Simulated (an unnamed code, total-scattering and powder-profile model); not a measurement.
# Reading a pair distribution function

The sample is crystalline Al3C. Simulated PDF in the usual small-box form: Gaussian pair peaks weighted by bi bj/⟨b⟩² (atomic numbers for X-rays), the baseline −4πρ₀r, resolution damping and a Fourier cut at Qmax. Settings: X-ray weights (bi = Z), Uiso Al 0.0061, C 0.0073 Å², Qmax 30 Å⁻¹, Qdamp 0.045 Å⁻¹, Qbroad 0 Å⁻¹, δ₂ 2.5 Å², r up to 20.0 Å.

```text
 1.00  -0.94   1.20  -1.12   1.40  -1.31   1.60  -1.48
 1.80  -1.65   2.00   0.81   2.20  -0.69   2.40  -2.25
 2.60  -2.27   2.80   6.29   3.00   7.93   3.20  -2.45
 3.40  -2.80   3.60  -1.25   3.80  -1.54   4.00  -0.07
 4.20   0.22   4.40  -3.50   4.60  -0.17   4.80  -1.21
 5.00   5.07   5.20   3.29   5.40   0.57   5.60   1.39
 5.80  -1.50   6.00  -1.90   6.20  -3.43   6.40  -2.64
 6.60   0.68   6.80  -0.03   7.00   1.99   7.20   0.92
 7.40   0.30   7.60   2.51   7.80   5.61   8.00  -3.58
 8.20  -1.25   8.40  -2.37   8.60  -5.53   8.80  -2.45
 9.00   2.43   9.20   6.58   9.40   1.00   9.60  -1.55
 9.80   2.00  10.00  -1.16  10.20   0.14  10.40  -3.76
10.60   3.32  10.80  -2.23  11.00  -0.43  11.20  -1.45
11.40   0.80  11.60   0.99  11.80   0.36  12.00   0.58
12.20   2.59  12.40   0.93  12.60  -0.03  12.80  -0.58
13.00  -4.12  13.20  -2.99  13.40  -3.58  13.60   2.79
13.80   5.88  14.00   0.11  14.20   4.98  14.40  -1.88
14.60  -4.22  14.80   0.31  15.00   1.89  15.20  -2.17
15.40  -2.35  15.60  -0.47  15.80  -1.41  16.00   0.80
16.20   0.38  16.40   8.02  16.60   1.72  16.80  -2.82
17.00  -3.27  17.20  -2.15  17.40  -0.03  17.60   0.41
17.80  -0.79  18.00  -0.65  18.20   2.90  18.40  -0.76
18.60  -0.33  18.80   0.90  19.00   2.54  19.20   0.73
19.40   1.07  19.60  -5.65  19.80  -2.57  20.00   1.74
```
(pairs of r in Å and G in Å⁻²)

**Question.** Assign the peaks at low r and give the coordination.

| maximum (Å) | G (Å⁻²) | heaviest pairs near it |
| --- | --- | --- |
| 2.08 | 2.6 | Al–C 2.081 Å, 2 per Al on average |
| 2.91 | 11.6 | Al–Al 2.852 to 2.995 Å, 12 per Al on average |
| 4.12 | 1.2 | Al–Al 4.054 to 4.162 Å, 6 per Al on average |

Weights bi bj/⟨b⟩² an atom pair: Al–Al 1.34, Al–C 0.62, C–C 0.28.

Below the shortest distance G follows −4πρ₀r with ρ₀ = 0.0760 Å⁻³, a slope of -0.955 Å⁻³. The cut at Qmax adds ripples of period 2π/Qmax = 0.21 Å.

The structure:

Space group P6_322 (no. 182), a = 5.1217 Å, c = 4.6319 Å.

| site | atom | x | y | z |
| --- | --- | --- | --- | --- |
| 6g | Al | 0 | 0.3249 | 1/2 |
| 2c | C | 2/3 | 1/3 | 3/4 |

A made-up structure: cell and coordinates come from a r2SCAN relaxation of a made-up starting structure.

Cost of the run (unnamed code, cell relaxation, r2SCAN, Al3C, 8 atoms, k-mesh 6×6×6, cutoff 500 eV): 8.4 s of wall time on 4 threads of AMD EPYC 9B45 (Zen 5), shared host.

[Logs are printed without paths, hosts, clocks, repeated set-up lines and the standing remarks that a program may print on its own settings, such as how far it seeks lower states.]

[A formula made up here can match a known compound.]
